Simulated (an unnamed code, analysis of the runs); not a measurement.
# From contact to tunnelling in a linear Ga chain, part 4 of 5

Wanted: the passage from contact to tunnelling in a linear Ga chain.

unnamed code; DFT PBE, plane waves, PAW; relaxation of a chain's period (the session's first sound run).

So far, conductance of the junction (G₀): step 4 (transmission between the leads, stretch of the bond -0.2 Å …) 1.97; step 5 (stretch of the bond 0.3 Å, k-mesh 1×1×4) 1.91; step 7 (stretch of the bond 0.7 Å, k-mesh 1×1×4) 1.46; step 8 (stretch of the bond 1.2 Å, k-mesh 1×1×4) 0.538; step 9 (stretch of the bond 1.8 Å, k-mesh 1×1×4) 0.118.

## Step 10: Conductance and thermopower from T(E)

This step: Landauer integrals over the computed T(E), interpolated linearly between its energies (analysis of the runs above).

This step gave:

| Item | Value |
| --- | --- |
| conductance at 300 K, interpolated from T(E) | 0.1178 G₀ |
| thermopower at 300 K | -10.46 μV/K |
| Lorenz number over L0 | 0.8705 |

T(E) held rigid; rough near sharp steps of T(E). Table of conductance at 300 K by shift of the leads' level:

```
shift of the leads' level (eV)  conductance at 300 K (G₀)
                         -1.65                     0.0541
                         -1.55                     0.0428
                         -1.50                     0.0339
                         -1.40                     0.0101
                         -0.40                    0.00237
                         -0.35                    0.00526
                         -0.25                     0.0182
                         -0.15                     0.0537
                         -0.10                     0.0796
                          0.00                      0.118
                          0.10                      0.114
                          0.15                      0.105
                          0.25                     0.0875
                          0.35                     0.0887
                          0.40                     0.0967
                          0.50                      0.116
                          0.55                      0.126
                          0.65                      0.146
                          0.75                      0.167
                          0.80                      0.177
                          0.90                      0.197
                          1.00                      0.217
                          1.05                      0.227
                          1.15                      0.246
                          1.25                      0.267
                          1.30                      0.277
                          1.40                      0.298
                          1.50                      0.321
                          1.55                      0.333
                          1.65                      0.357
```

T(E) held rigid; rough near sharp steps of T(E). Table of thermopower at 300 K by shift of the leads' level:

```
shift of the leads' level (eV)  thermopower at 300 K (μV/K)
                         -1.65                         11.2
                         -1.55                         26.3
                         -1.50                         43.9
                         -1.40                          145
                         -0.40                         -145
                         -0.35                         -105
                         -0.25                        -90.1
                         -0.15                        -64.5
                         -0.10                        -46.0
                          0.00                        -10.5
                          0.10                         10.1
                          0.15                         13.5
                          0.25                         8.60
                          0.35                        -10.1
                          0.40                        -13.0
                          0.50                        -12.5
                          0.55                        -11.7
                          0.65                        -10.3
                          0.75                        -8.99
                          0.80                        -8.42
                          0.90                        -7.44
                          1.00                        -6.67
                          1.05                        -6.37
                          1.15                        -5.92
                          1.25                        -5.64
                          1.30                        -5.54
                          1.40                        -5.40
                          1.50                        -5.31
                          1.55                        -5.26
                          1.65                        -5.17
```

The two levels move by half the bias each and T(E) is held rigid. Current from the zero-bias T(E) against bias:

```
bias (V)  current from the zero-bias T(E) (μA)
   0.000                                     0
   0.100                                 0.897
   0.200                                  1.71
   0.300                                  2.39
   0.400                                  2.94
   0.500                                  3.39
   0.600                                  3.78
   0.700                                  4.14
   0.800                                  4.51
   0.900                                  4.91
   1.000                                  5.34
   1.100                                  5.81
   1.200                                  6.32
   1.300                                  6.86
   1.400                                  7.45
   1.500                                  8.07
   1.600                                  8.74
   1.700                                  9.44
   1.800                                  10.2
   1.900                                  11.0
   2.000                                  11.8
```

The thermopower is -10.5 μV/K. The Lorenz ratio is 0.87, where the Wiedemann-Franz law gives 1. Moving the level by up to 0.1 eV either way gives -46 to 10 μV/K.

## Step 11: Transmission between the leads, stretch of the bond 2.5 Å, k-mesh 1×1×4

This step: DFT PBE, plane waves, PAW; transmission of a junction in a chain (unnamed code).

The bond is now opened by 2.5 Å, the other bonds kept.

The cell differs from the one that the last finished run ended in (c 31.551 → 32.251 Å).

Input file input.yaml:

```yaml
crystal:
  lattice:
    - [7.5, 0.0, 0.0]
    - [0.0, 7.5, 0.0]
    - [0.0, 0.0, 32.2505527658]
  atoms:
    - { symbol: Ga, position: [0.5, 0.5, 0.0] }
    - { symbol: Ga, position: [0.5, 0.5, 0.07096015] }
    - { symbol: Ga, position: [0.5, 0.5, 0.1419203] }
    - { symbol: Ga, position: [0.5, 0.5, 0.21288045] }
    - { symbol: Ga, position: [0.5, 0.5, 0.2838406] }
    - { symbol: Ga, position: [0.5, 0.5, 0.35480075] }
    - { symbol: Ga, position: [0.5, 0.5, 0.503278951] }
    - { symbol: Ga, position: [0.5, 0.5, 0.574239101] }
    - { symbol: Ga, position: [0.5, 0.5, 0.64519925] }
    - { symbol: Ga, position: [0.5, 0.5, 0.7161594] }
    - { symbol: Ga, position: [0.5, 0.5, 0.78711955] }
    - { symbol: Ga, position: [0.5, 0.5, 0.8580797] }
    - { symbol: Ga, position: [0.5, 0.5, 0.92903985] }
kpoints:
  mp_grid: { grid: [1, 1, 4] }
scf:
  occupations: { method: fermi_dirac, width: 0.05 }
hamiltonian:
  xc: pbe
output:
  transmission:
    e_range: [-2, 2]
    de: 0.035
    kmesh: [1, 1]
    reduced_basis: true
    leads: [[12, 0]]
  dos: { projected: true, e_range: [-4, 3] }
  write_potential: true
  write_density: true
  volumetric_format: npy
```

Run with:

```
$ dft run input.yaml --threads 4 --pin off --max-ram 8192MiB --backend cpu --events-out ev --progress --plain --runs-dir out
```

Numbers of over 12 decimals in the logs are rounded to 6 here.

Log:

```text
[...]
Crystal: 13 atoms, lattice volume = 1814.094 Å³
Basis set: ecut = 420 eV, 35539 PW (Γ)
Bands: 102, of which v1, the nominal top of the filled ones, is band 85 counted from 1 (84 counted from 0)
Symmetry: 16 space group operations
[...]
k-points: 3 of 4
[...]
points     : 1, standing for a mesh of 1 x 1
[...]
filled         : 71.9 meV under the level at which it is neutral
    channels       : 2.000000e0 a spin
[...]
junction   : crystal 0 to crystal 0, -1.84 to 28.12 Å
    transmission   : 2.006395e-2 a spin
[...]
conductance    : 2.6496e12 S/m² at 300 K (2.6423e12 on every other energy)
[...]
resistance     : 3.7378e-1 Ω µm² beyond half of each lead's own
[key lines of the parts left out:]
SCF converged after 13 iterations
Free energy (F): -49160.937470 eV
Fermi energy:    -2.180644 eV
```

Elapsed: 24 s, on 4 threads of Intel Xeon 6975P-C (Granite Rapids), shared host; peak memory 3 GiB.

The conductance is 0.0192 G₀, with 2 channels a spin open in the lead. The conductance is 0.16 times that of the last run that gave one. The lead's Hamiltonian steps by 33.4 meV, which the program calls too much for a lead. The largest term of the program's error estimate is 14 %.

## Step 12: Transmission between the leads, stretch of the bond 3.3 Å, k-mesh 1×1×4

The bond is now opened by 3.3 Å, the other bonds kept.

The cell differs from the one that the last finished run ended in (c 32.251 → 33.051 Å).

input.yaml, the sections that differ from step 11:

```yaml
crystal:
  lattice:
    - [7.5, 0.0, 0.0]
    - [0.0, 7.5, 0.0]
    - [0.0, 0.0, 33.0505527658]
  atoms:
    - { symbol: Ga, position: [0.5, 0.5, 0.0] }
    - { symbol: Ga, position: [0.5, 0.5, 0.069242535] }
    - { symbol: Ga, position: [0.5, 0.5, 0.13848507] }
    - { symbol: Ga, position: [0.5, 0.5, 0.207727605] }
    - { symbol: Ga, position: [0.5, 0.5, 0.27697014] }
    - { symbol: Ga, position: [0.5, 0.5, 0.346212675] }
    - { symbol: Ga, position: [0.5, 0.5, 0.515302255] }
    - { symbol: Ga, position: [0.5, 0.5, 0.58454479] }
    - { symbol: Ga, position: [0.5, 0.5, 0.653787325] }
    - { symbol: Ga, position: [0.5, 0.5, 0.72302986] }
    - { symbol: Ga, position: [0.5, 0.5, 0.792272395] }
    - { symbol: Ga, position: [0.5, 0.5, 0.86151493] }
    - { symbol: Ga, position: [0.5, 0.5, 0.930757465] }
# kpoints, scf, hamiltonian, output: as in step 11
```

Log:

```text
[...]
Crystal: 13 atoms, lattice volume = 1859.094 Å³
Basis set: ecut = 420 eV, 36359 PW (Γ)
Bands: 102, of which v1, the nominal top of the filled ones, is band 85 counted from 1 (84 counted from 0)
Symmetry: 16 space group operations
[...]
k-points: 3 of 4
[...]
basis      : 497 plane waves across, 41 finite elements along
  points     : 1, standing for a mesh of 1 x 1
[...]
filled         : 71.4 meV under the level at which it is neutral
    channels       : 2.000000e0 a spin
[...]
junction   : crystal 0 to crystal 0, -1.84 to 28.92 Å
    transmission   : 2.544508e-3 a spin
[...]
conductance    : 3.3653e11 S/m² at 300 K (3.3566e11 on every other energy)
[...]
resistance     : 2.9679e0 Ω µm² beyond half of each lead's own
[key lines of the parts left out:]
SCF converged after 13 iterations
Free energy (F): -49160.931068 eV
Fermi energy:    -2.230659 eV
```

Run time: 24 s. Hardware: 4 threads; peak memory 3.1 GiB; 87 s of CPU time.

Table of transmission, one spin by energy, zero at the Fermi level:

energy (eV), transmission, one spin and a bar:
```
   -2.000     0.0015 #
   -1.790     0.0015 #
   -1.615     0.0013 #
   -1.405     0.0002 
   -1.195     0.0000 
   -0.985     0.0000 
   -0.810     0.0000 
   -0.600     0.0000 
   -0.390     0.0000 
   -0.215     0.0004 
   -0.005     0.0025 ##
    0.205     0.0020 #
    0.415     0.0034 ##
    0.590     0.0060 ####
    0.800     0.0095 #######
    1.010     0.0134 ##########
    1.185     0.0173 #############
    1.395     0.0231 #################
    1.605     0.0307 ######################
    1.815     0.0412 ##############################
```

The conductance is 0.00244 G₀, with 2 channels a spin open in the lead. The conductance is 0.13 times that of the last run that gave one. The lead's Hamiltonian steps by 33.6 meV, which the program calls too much for a lead. The largest term of the program's error estimate is 15 %.

## Step 13: Transmission, stretch of the bond 4.2 Å, k-mesh 1×1×4

The bond is now opened by 4.2 Å, the other bonds kept.

The cell differs from the one that the last finished run ended in (c 33.051 → 33.951 Å).

input.yaml, the sections that differ from step 12:

```yaml
crystal:
  lattice:
    - [7.5, 0.0, 0.0]
    - [0.0, 7.5, 0.0]
    - [0.0, 0.0, 33.9505527658]
  atoms:
    - { symbol: Ga, position: [0.5, 0.5, 0.0] }
    - { symbol: Ga, position: [0.5, 0.5, 0.067406975] }
    - { symbol: Ga, position: [0.5, 0.5, 0.13481395] }
    - { symbol: Ga, position: [0.5, 0.5, 0.202220925] }
    - { symbol: Ga, position: [0.5, 0.5, 0.2696279] }
    - { symbol: Ga, position: [0.5, 0.5, 0.337034875] }
    - { symbol: Ga, position: [0.5, 0.5, 0.528151176] }
    - { symbol: Ga, position: [0.5, 0.5, 0.59555815] }
    - { symbol: Ga, position: [0.5, 0.5, 0.662965125] }
    - { symbol: Ga, position: [0.5, 0.5, 0.7303721] }
    - { symbol: Ga, position: [0.5, 0.5, 0.797779075] }
    - { symbol: Ga, position: [0.5, 0.5, 0.86518605] }
    - { symbol: Ga, position: [0.5, 0.5, 0.932593025] }
# kpoints, scf, hamiltonian, output: as in step 12
```

Log:

```text
[...]
Crystal: 13 atoms, lattice volume = 1909.719 Å³
Basis set: ecut = 420 eV, 37377 PW (Γ)
Bands: 102, of which v1, the nominal top of the filled ones, is band 85 counted from 1 (84 counted from 0)
Symmetry: 16 space group operations
[...]
k-points: 3 of 4
[...]
basis      : 497 plane waves across, 42 finite elements along
  points     : 1, standing for a mesh of 1 x 1
[...]
filled         : 71.2 meV under the level at which it is neutral
    channels       : 2.000000e0 a spin
[...]
junction   : crystal 0 to crystal 0, -1.84 to 29.82 Å
    transmission   : 2.502614e-4 a spin
[...]
conductance    : 3.3161e10 S/m² at 300 K (3.3081e10 on every other energy)
[...]
resistance     : 3.0153e1 Ω µm² beyond half of each lead's own
[key lines of the parts left out:]
SCF converged after 13 iterations
Free energy (F): -49160.927717 eV
Fermi energy:    -2.282685 eV
```

Run time: 26 s. Hardware: 4 threads; peak memory 3.2 GiB.

Table of transmission, one spin by energy, zero at the Fermi level:

energy (eV), transmission, one spin and a bar:
```
   -2.000     0.0002 
   -1.895     0.0002 
   -1.790     0.0002 
   -1.685     0.0002 
   -1.615     0.0001 
   -1.510     0.0001 
   -1.405     0.0000 
   -1.300     0.0000 
   -1.195     0.0000 
   -1.090     0.0000 
   -0.985     0.0000 
   -0.915     0.0000 
   -0.810     0.0000 
   -0.705     0.0000 
   -0.600     0.0000 
   -0.495     0.0000 
   -0.390     0.0000 
   -0.285     0.0000 
   -0.215     0.0000 
   -0.110     0.0001 
   -0.005     0.0003 #
    0.100     0.0002 #
    0.205     0.0002 
    0.310     0.0002 
    0.415     0.0005 #
    0.485     0.0007 ##
    0.590     0.0010 ##
    0.695     0.0014 ###
    0.800     0.0017 ####
    0.905     0.0022 #####
    1.010     0.0027 ######
    1.115     0.0033 ########
    1.185     0.0037 #########
    1.290     0.0044 ##########
    1.395     0.0053 ############
    1.500     0.0064 ###############
    1.605     0.0077 ##################
    1.710     0.0093 ######################
    1.815     0.0113 ##########################
    1.885     0.0130 ##############################
```

The conductance is 2.4e-4 G₀, with 2 channels a spin open in the lead. The conductance is 0.099 times that of the last run that gave one. The lead's Hamiltonian steps by 33.6 meV, which the program calls too much for a lead. The largest term of the program's error estimate is 15 %.

## Step 14: The series together

Times are for 4 threads of Intel Xeon 6975P-C (Granite Rapids), shared host. The series side by side:

```
no.  stretch of the bond (Å)  conductance at 300 K (G₀)  time  memory (GiB)
  1                     -0.2                      1.965  21 s           2.8
  2                      0.3                      1.911  23 s           2.9
  3                      0.7                      1.459  23 s           2.9
  4                      1.2                     0.5383  23 s           2.9
  5                      1.8                     0.1183  24 s           3.0
  6                      2.5                    0.01924  24 s           3.0
  7                      3.3                   0.002443  24 s           3.1
  8                      4.2                    2.41e-4  26 s           3.2
```

The runs together. Table of transmission by energy, zero at the Fermi level:

```
energy (eV)   -0.2    0.3     1.2      1.8      3.3      4.2
     -2.000  0.999  0.982   0.277   0.0649  0.00149   1.5e-4
     -1.790  1.000  0.991   0.268   0.0619  0.00149   1.6e-4
     -1.615  0.990  0.999   0.236   0.0516  0.00128   1.4e-4
     -1.405      0      0  0.0599  0.00860   1.7e-4   2.0e-5
     -1.195      0      0       0        0        0        0
     -0.985      0      0       0        0        0        0
     -0.810      0      0       0        0        0        0
     -0.600      0      0       0        0        0        0
     -0.390   1.80   1.47  0.0161  0.00272   4.8e-5   4.4e-6
     -0.215   1.95   1.86   0.137   0.0237   4.4e-4   4.1e-5
     -0.005   1.97   1.91   0.558    0.123  0.00254   2.5e-4
      0.205   2.08   1.86   0.424   0.0929  0.00205   2.1e-4
      0.415   2.71   2.45   0.409   0.0991  0.00340   5.0e-4
      0.590   2.79   2.57   0.493    0.134  0.00600  0.00101
      0.800   2.83   2.63   0.597    0.177  0.00947  0.00175
      1.010   2.85   2.68   0.690    0.219   0.0134  0.00268
      1.185   2.87   2.70   0.760    0.253   0.0173  0.00369
      1.395   2.88   2.73   0.843    0.297   0.0231  0.00532
      1.605   2.89   2.75   0.929    0.346   0.0307  0.00771
      1.815   2.90   2.76    1.02    0.401   0.0412   0.0113
```

## Step 15: The trend

This step: exponential fit of the tunnelling conductance (analysis of the runs above).

A straight line through the logarithm tests for exponential decay.

Table of conductance of the junction by stretch of one bond:

```
stretch of one bond (Å)  conductance of the junction (G₀)
                  1.800                             0.118
                  2.500                            0.0192
                  3.300                           0.00244
                  4.200                            2.4e-4
```

Least-squares line through the logarithm of the conductance of the junction (ln values against stretch of one bond). The fit:

```
 slope  intercept  r.m.s. residual  points
-2.582      2.508         0.003965       4
```

By hand, from the two widest gaps: β = ln(0.00244 / 2.4e-4) / 0.9 Å = 2.57 per Å. With G ∝ exp(−2κd), κ = 1.287 Å⁻¹, and a flat barrier of ħ²κ²/2m = 3.81 eV·Å² × κ² = 6.31 eV would give it.

(Continued in part 5 of 5.)

[Logs are printed without paths, hosts, clocks, repeated set-up lines and the standing remarks that a program may print on its own settings, such as how far it seeks lower states.]

[Hosts, paths, dates, database ids (printed as entryN), source tags and the programs' standing remarks are cut or masked in the printed files.]
